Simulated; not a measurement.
**What other settings do to the phonons of BiSb (model cell, started as layered BN type)**

Aim: a phonon run on BiSb (model cell, started as layered BN type) at the usual settings, then tests of other inputs against it.

Calculated with an electronic-structure code; DFT PBEsol, scalar-relativistic, plane waves, PAW.

The structure was built from a prototype and need not be the compound's stable phase.

### Step 1. The starting structure

It takes space group P6_3/mmc (No. 194, hexagonal). Conventional cell: a = 5.302 Å, b = 5.302 Å, c = 6.387 Å, α = 90.00°, β = 90.00°, γ = 120.00°. Nearest to Bi lie 5 Sb at 3.06 to 3.19 Å. Sb has 5 Bi at 3.06 to 3.19 Å nearest. Farther neighbours are not listed.

### Step 2. Linear response at the zone centre

The cell comes from relaxations at this level that are not shown. The zone centre comes first: it holds the modes that light can see, as far as symmetry allows. No field response is asked, since the mesh shows no gap.

Contents of input.yaml:

```yaml
crystal:
  lattice:
    - [5.3020965773, 0.0, 0.0]
    - [-2.6510482886, 4.5917503293, 0.0]
    - [0.0, 0.0, 6.3871077809]
  atoms:
    - { symbol: Bi, position: [0.3333333333, 0.6666666667, 0.25] }
    - { symbol: Bi, position: [0.6666666667, 0.3333333333, 0.75] }
    - { symbol: Sb, position: [0.6666666667, 0.3333333333, 0.25] }
    - { symbol: Sb, position: [0.3333333333, 0.6666666667, 0.75] }
kpoints:
  mp_grid: { grid: [10, 10, 6] }
hamiltonian:
  xc: pbesol
scf:
  occupations: { method: methfessel_paxton, width: 0.15 }
output:
  eigenvalues: true
phonons:
  method: dfpt
```

Run with:

```
$ dft run input.yaml --threads 4 --pin off --max-ram 7168MiB --backend cpu --events-out ev --progress --plain --runs-dir out
```

Numbers of over 12 decimals in the logs are rounded to 6 here.

Output:

```text
zone centre: on kpoints.mp_grid the ground state, and the responses unless they are solved on pairs of k-points, stand on 124 of the mesh's 600 k-points, reduced under 4 symmetry operations, with k and −k counted as one. Each operation leaves every solved displacement unchanged or reverses it
Engine: dft, x86_64-unknown-linux-gnu
Pseudopotentials: kind: paw
Pseudopotential: Bi, paw, valence charge 15, recommended cutoff 420 eV (normal), Bi.paw
Pseudopotential: Sb, paw, valence charge 15, recommended cutoff 420 eV (normal), Sb.paw
Functional definition: PBEsol
  exchange = pbesol_x
  correlation = pbesol_c
Crystal: 4 atoms, lattice volume = 155.500 Å³
Basis set: ecut = 420 eV, 3039 PW (Γ), exchange–correlation on 72×72×96 points (8 copies of the dense FFT grid, shifted against one another)
Bands: 36, of which v1, the nominal top of the filled ones, is band 30 counted from 1 (29 counted from 0)
Symmetry: 24 space group operations
k-points: 124 of 600 (irreducible under 4 space group operations, time reversal used)
Non-local potential: Bi, projectors of the file, l = 0: 2, l = 1: 2, l = 2: 2, l = 3: 2
Non-local potential: Sb, projectors of the file, l = 0: 2, l = 1: 2, l = 2: 2, l = 3: 2
PAW form: soft (Blöchl's): semilocal exchange-correlation on the pseudo side does not see the compensation charge
PAW frozen core: Bi, regenerated for the run's functional, and the local potential with it (the file was generated under x = pbe(κ = 0.804, μ = 0.219515), c = pbe(β = 0.066725))
PAW frozen core: Sb, regenerated for the run's functional, and the local potential with it (the file was generated under x = pbe(κ = 0.804, μ = 0.219515), c = pbe(β = 0.066725))
PAW one-centre angular grid: Bi, 590 points (default); XC on 64 Gauss nodes
PAW one-centre angular grid: Sb, 590 points (default); XC on 64 Gauss nodes
Initial density: superposition of atomic densities (neutral atoms: chi_scale 0, normalization atom), corrected by the library's trained network
Initial wavefunctions: pseudopotential atomic-orbital guess
Functional: x = pbesol(κ = 0.804, μ = 0.123457), c = pbesol(β = 0.046)
SCF iter   1: F=—  HF=-37299.462702 eV  |F-HF|=—  |Δ(HF+E_count)|=         —  Δρ=2.05e-3  dr2=5.64e-3  ethr=1.77e-3  ⟨swp⟩=6.8  Hψ=18798  notcnv=0
preconditioner: auto → LDOS  [metal: Δε(μ)=0.022 eV  Ē_g=7.786 eV  σ=0.150 eV  W_gap=0.12  n_scr=22 (ndim 8)  ℏωp=13.3 eV  f_vac=0.129  D(μ)=2.32/eV (n_scr^D=8)  β→1.0]
SCF iter   2: F=—  HF=-37299.460525 eV  |F-HF|=—  |Δ(HF+E_count)|=   2.18e-3  S|Δr|=    0.00e0  Δρ=6.18e-4  dr2=7.41e-4  ethr=9.40e-6  ⟨swp⟩=2.0  Hψ=9226  notcnv=0
SCF iter   3: F=—  HF=-37299.460299 eV  |F-HF|=—  |Δ(HF+E_count)|=   2.26e-4  S|Δr|=    0.00e0  Δρ=2.66e-4  dr2=1.03e-4  ethr=1.24e-6  ⟨swp⟩=2.0  Hψ=8097  notcnv=0
SCF iter   4: F=—  HF=-37299.460286 eV  |F-HF|=—  |Δ(HF+E_count)|=   1.25e-5  S|Δr|=    0.00e0  Δρ=6.79e-5  dr2=1.96e-5  ethr=1.72e-7  ⟨swp⟩=2.0  Hψ=8087  notcnv=0
SCF iter   5: F=—  HF=-37299.460281 eV  |F-HF|=—  |Δ(HF+E_count)|=   5.91e-6  S|Δr|=    0.00e0  Δρ=2.21e-5  dr2=1.57e-6  ethr=3.27e-8  ⟨swp⟩=2.0  Hψ=5116  notcnv=0
SCF iter   6: F=—  HF=-37299.460287 eV  |F-HF|=—  |Δ(HF+E_count)|=   6.88e-6  S|Δr|=    0.00e0  Δρ=1.82e-6  dr2=1.23e-8  ethr=2.61e-9  ⟨swp⟩=3.0  Hψ=8626  notcnv=0
SCF iter   7: F=—  HF=-37299.460287 eV  |F-HF|=—  |Δ(HF+E_count)|=   1.08e-8  S|Δr|=    0.00e0  Δρ=6.29e-7  dr2=7.00e-10  ethr=2.05e-11  ⟨swp⟩=2.0  Hψ=6908  notcnv=0
SCF iter   8: F=—  HF=-37299.460287 eV  |F-HF|=—  |Δ(HF+E_count)|=  7.57e-10  S|Δr|=    0.00e0  Δρ=2.00e-7  dr2=6.79e-11  ethr=1.17e-12  ⟨swp⟩=2.2  Hψ=6942  notcnv=0
SCF iter   9: F=-37299.460287 eV  HF=-37299.460287 eV  |F-HF|=0.00e0  |Δ(HF+E_count)|=  3.64e-11  S|Δr|=    0.00e0  Δρ=4.08e-8  dr2=3.23e-12  ethr=1.00e-12  ⟨swp⟩=9.9  Hψ=23981  notcnv=0
SCF 1 converged in 9 iterations: F = -37299.460287 eV  dr2 = 3.23e-12
  greatest PAW one-centre occupation: 0.996 electrons in one spin orbital (limit 2), on the Sb atom at site 3 (counted from 0), in its partial waves of l = 2
DFPT response loops at Γ: preconditioner auto → Kerker (q_TF=auto, 2.328 Å⁻¹) (partly filled bands, converged f_vac=0.137); β = 1.00, the filter's whole step (`scf.mixing.beta` (0.50) is not read by the response loops under this deck's `scf.mixing.preconditioner`; to damp them name `kerker` or `kerker_dos`, under which they read `scf.mixing.beta`, and type it under 1.00, their step now; both keys bind the ground state too); Broyden in place of MSR1
SCF converged after 9 iterations
Stability not checked: this state was not tested for a lower state beside it, because cold or Methfessel-Paxton smearing, or corrected tetrahedra, fill the levels in a way that the test cannot read (fill_not_monotonic; see scf.lower_state_search)
Free energy (F): -37299.460287 eV
Harris-Foulkes:  -37299.460287 eV  (|F-HF|=0.00e0)
Internal energy: -37299.458796 eV  (E = F + TS)
E sigma→0 (E₀):  -37299.459915 eV
Entropy (-TS):   -0.001491 eV (-0.373 meV/atom)
Fermi energy:    7.716006 eV
--- Per-component energies (eV) ---
  E_band       = -689.857251
  E_kinetic    = 1019.511878
  E_local      = -7338.037004  (includes V_loc(G=0)·N_el)
  E_nonlocal   = 1851.539112
  E_hartree    = 2909.618719
  E_xc         = -574.879321
  E_vxc        = -480.555931  (∫ρ·V_xc dr)
  E_paw        = -30017.504783  (= ΣΔE_a)
  E_vpaw       = -1561.551710  (= ΣTr[D̂ρ^β])
  E_aug_tail   = -0.000923  (compensation charges beyond the density's cutoff)
  E_ewald      = -5150.549693
  E_core_change = 0.843218  (= ΣΔE_core)
  E_smearing   = -0.001491  (= −TS)
  E_closure    = 0.000000  (closes the sum)
  Σ components = -37299.460287   (vs F -37299.460287, Δ=0.00e0)
--- Band table (eV; the first three rows and the last of 124) ---
  k-point 0: bands = [... 26 lower, 4.1830, 5.9702, 5.9938, 5.9938, 7.7522, 7.7522, 9.9060, 9.9060, ... 2 higher]
  k-point 1: bands = [... 26 lower, 4.2734, 5.8203, 5.8203, 6.4931, 7.8474, 7.8474, 9.6582, 9.6582, ... 2 higher]
  k-point 2: bands = [... 26 lower, 4.5348, 5.4059, 5.4059, 7.6121, 7.9660, 8.1274, 8.1274, 9.1232, ... 2 higher]
  k-point 123: bands = [... 26 lower, 6.6470, 6.6470, 6.7964, 6.7964, 7.9022, 7.9022, 8.7581, 8.7581, ... 2 higher]
--- Phonons (Γ-DFPT): 4 representative perturbations + reference, on 124 of 600 k-points (Σ response iterations 12) ---
  k mesh reduced under 4 symmetry operations, with k and −k counted as one. Each operation leaves every solved displacement unchanged or reverses it
  ASR residual: 4.418e-5 → 0.000e0 eV/Å²; symmetrization residual: 9.805e-5 eV/Å²
  ASR residual per site (eV/Å²): 4.42e-5 4.42e-5 4.42e-5 4.42e-5
  Γ frequencies (cm⁻¹): -81.07 -16.71 -16.71 0.00 0.00 0.00 40.12 94.63 94.63 100.06 118.58 118.58
  non-analytic LO–TO correction: not included (Born effective charges unavailable; polar crystals: no LO–TO splitting at Γ)
```

Run time: 50 s. Hardware: 4 threads of Intel Xeon 6975P-C (Granite Rapids), shared host; peak memory 2.6 GiB.

This step gave:

```
volume per atom                                         : 38.87 Å³
gap on the k-mesh                                       : 0 eV
sum-rule residual before enforcement                    : 4.42e-5 eV/Å²
point group                                             : 6/mmm
highest optical mode at the zone centre (no LO-TO term) : 118.6 cm⁻¹
lowest optical zone-centre mode                         : -81.07 cm⁻¹
```

Patterns of degenerate modes are one choice out of their space. Modes at Γ, with each element's share of the kinetic energy (negative means imaginary):

```csv
mode,frequency (cm⁻¹),symmetry,Bi %,Sb %
1,-81.1,A2u,37,63
2,-16.7,E2g,62,38
3,-16.7,E2g,62,38
4,0.0,acoustic,63,37
5,0.0,acoustic,63,37
6,0.0,acoustic,63,37
7,40.1,B1g,69,31
8,94.6,E2g,38,62
9,94.6,E2g,38,62
10,100.1,B1g,31,69
11,118.6,E1u,37,63
12,118.6,E1u,37,63
```

Displacements in mode 1 (-81.1 cm⁻¹), the largest set to 1:
```
Bi1  0.00  0.00 -0.58
Bi2  0.00  0.00 -0.58
Sb3  0.00  0.00  1.00
Sb4  0.00  0.00  1.00
```

Displacements in mode 11 (118.6 cm⁻¹), the largest set to 1:
```
Bi1  0.00 -0.58  0.00
Bi2  0.00 -0.58  0.00
Sb3  0.00  1.00  0.00
Sb4  0.00  1.00  0.00
```

Before it was imposed, the acoustic sum rule was missed by 4.4e-5 eV/Å². Small misses are needed for a sound result but don't prove that mesh and cutoff are converged. The lowest optical mode is imaginary, 81.1i cm⁻¹, so the energy falls along it.

### Step 3. The dispersion

The mesh has a single point along some directions, so zone-edge points there are not solved. Linear response on a 2×2×1 q mesh gives force constants as far as a supercell of that size would.

Changes to input.yaml since step 2:

```diff
@@ -20 +20,9 @@
   method: dfpt
+  qmesh: [2, 2, 1]
+  temperatures: { t_max: 1000, t_step: 50 }
+  qpath:
+    path:
+      - [[0.0, 0.0, 0.0], [0.5, 0.0, 0.0], [0.33333333, 0.33333333, 0.0], [0.0, 0.0, 0.0], [0.0, 0.0, 0.5], [0.5, 0.0, 0.5], [0.33333333, 0.33333333, 0.5], [0.0, 0.0, 0.5]]
+      - [[0.5, 0.0, 0.5], [0.5, 0.0, 0.0]]
+      - [[0.33333333, 0.33333333, 0.5], [0.33333333, 0.33333333, 0.0]]
+    npoints: 10
```

Output:

```text
[...]
Crystal: 4 atoms, lattice volume = 155.500 Å³
Basis set: ecut = 420 eV, 3039 PW (Γ), exchange–correlation on 72×72×96 points (8 copies of the dense FFT grid, shifted against one another)
Bands: 36, of which v1, the nominal top of the filled ones, is band 30 counted from 1 (29 counted from 0)
Symmetry: 24 space group operations
k-points: 56 of 600
[...]
SCF iter   1: F=—  HF=-37299.462852 eV  |F-HF|=—  |Δ(HF+E_count)|=         —  Δρ=2.04e-3  dr2=5.60e-3  ethr=1.77e-3  ⟨swp⟩=6.8  Hψ=8448  notcnv=0
[...]
SCF iter  10: F=-37299.460287 eV  HF=-37299.460287 eV  |F-HF|=0.00e0  |Δ(HF+E_count)|=  7.28e-12  S|Δr|=    0.00e0  Δρ=5.61e-9  dr2=5.60e-14  ethr=1.00e-12  ⟨swp⟩=9.1  Hψ=10548  notcnv=0
SCF 1 converged in 10 iterations: F = -37299.460287 eV  dr2 = 5.60e-14
[...]
phonons: the bands overlap, so this run is a metal and interpolates without the dipole-dipole term. If the crystal is really an insulator or semiconductor, its LO-TO splitting is missing
NSCF: frozen V_eff on 56 k-points
WARN: eigensolver did not converge in 8 slots of this pass, the one above among them; of largest residual over every band (k=21): 1 band(s) unlocked (lowest unlocked band 35, counted from 0; max residual 7.03e-5 eV among the unlocked bands, 7.03e-5 eV over every band); of lowest unlocked band (k=2): band 35
[...]
DFPT response loops at q = (0, 0, 0) (fractional): preconditioner auto → Kerker (q_TF=auto, 2.328 Å⁻¹) (partly filled bands, converged f_vac=0.137); β = 1.00, the filter's whole step (`scf.mixing.beta` (0.50) is not read by the response loops under this deck's `scf.mixing.preconditioner`; to damp them name `kerker` or `kerker_dos`, under which they read `scf.mixing.beta`, and type it under 1.00, their step now; both keys bind the ground state too); Broyden in place of MSR1
[...]
SCF converged after 10 iterations
[...]
Free energy (F): -37299.460287 eV
[...]
Internal energy: -37299.458796 eV  (E = F + TS)
E sigma→0 (E₀):  -37299.459915 eV
Entropy (-TS):   -0.001491 eV (-0.373 meV/atom)
Fermi energy:    7.716007 eV
[...]
--- Band table (eV; the first three rows and the last of 56) ---
  k-point 0: bands = [... 26 lower, 4.1830, 5.9702, 5.9938, 5.9938, 7.7522, 7.7522, 9.9060, 9.9060, ... 2 higher]
  k-point 1: bands = [... 26 lower, 4.2734, 5.8203, 5.8203, 6.4931, 7.8474, 7.8474, 9.6582, 9.6582, ... 2 higher]
  k-point 2: bands = [... 26 lower, 4.5348, 5.4059, 5.4059, 7.6121, 7.9660, 8.1274, 8.1274, 9.1232, ... 2 higher]
  k-point 55: bands = [... 26 lower, 7.0438, 7.0438, 7.3164, 7.3164, 7.6395, 7.6395, 8.4120, 8.4120, ... 2 higher]
--- Phonons (Γ-DFPT): 4 representative perturbations + reference (Σ response iterations 12) ---
  ASR residual: 6.311e-5 → 0.000e0 eV/Å²; symmetrization residual: 9.585e-5 eV/Å²
  ASR residual per site (eV/Å²): 6.31e-5 6.31e-5 4.98e-5 4.98e-5
[...]
--- Phonons (arbitrary-q DFPT): 2 irreducible q on the 2×2×1 mesh ---
  q = [0.0000, 0.0000, 0.0000] (star 1, of the zone-centre solve; hermiticity 5.80e-5, symmetrization 2.05e-10): -81.07 -16.71 -16.71 -0.00 -0.00 0.00 40.12 94.63 94.63 100.06 118.58 118.58
  q = [0.0000, -0.5000, 0.0000] (star 3, 6 solved perturbations on 124 of 600 k-point pairs; hermiticity 1.25e-4, symmetrization 2.19e-5): -12.98 24.47 25.62 35.95 53.46 66.41 72.99 73.74 74.08 97.14 104.07 106.92
  sum rule: each row above includes the acoustic sum rule's correction from the zone centre's row sums; it moved no ω² by more than (0.33 cm⁻¹)²
  mesh force constants: q→R imaginary residual 1.15e-17; ASR residual 6.311e-5 → 0.000e0 eV/Å²; symmetrization residual 1.332e-15 eV/Å²
  interpolated dispersion: 93 rows × 12 modes
  density of states and harmonic sums: on the 14×14×10 q-mesh, interpolated from the force constants of a 2×2×1 supercell (no non-analytic term)
  largest difference from the sums on the solved wave vectors: F 4.56e-1 eV, S 5.78e-4 and C_V 1.23e-4 eV/K
  zero-point energy: 0.044439 eV/cell   skipped modes (ω ≤ 0): 161, of them read as no rigid motion or as one in doubt: 158 (8.265e-1 modes/cell left out, lowest -81.07 cm⁻¹)   left out of the sums: 6.90e-2 of the cell's modes: C_V's classical limit lies that fraction below 3 k_B per atom; for a crystal, a wire or a layer, F and S can be off by more, and a phonons.interpolated_qmesh denser along its periods is the remedy for the sampling
```

The job ended after 99 s (4 threads; peak memory 2.2 GiB; 6.3 min of CPU time).

Numbers from this step:

```
sum-rule residual before enforcement                          : 6.31e-5 eV/Å²
lowest mode on the q mesh (acoustic modes at Γ apart)         : -81.07 cm⁻¹
highest frequency at a solved wavevector (no LO-TO term at Γ) : 118.6 cm⁻¹
```

Frequencies (cm⁻¹) solved at each irreducible wavevector; negative means imaginary. Frequencies by wavevector, by row:

```csv
q in reciprocal lattice units,star,mode 1,mode 2,mode 3,mode 4,mode 10,mode 11,mode 12
0 0 0,1,-81.1,-16.7,-16.7,0,100.1,118.6,118.6
0 -0.5 0,3,-13,24.5,25.6,36,97.1,104.1,106.9
```

Symmetry leaves 2 wavevectors to solve. The lowest mode among them, the acoustic zeros apart, lies at Γ and is imaginary, 81.1i cm⁻¹, so the energy falls along it.

(Part 1 of 2 ends here.)

[Logs are printed without paths, hosts, clocks, repeated set-up lines and the standing remarks that a program may print on its own settings, such as how far it seeks lower states.]

[Hosts, paths, dates, database ids (printed as entryN), source tags and the programs' standing remarks are cut or masked in the printed files.]
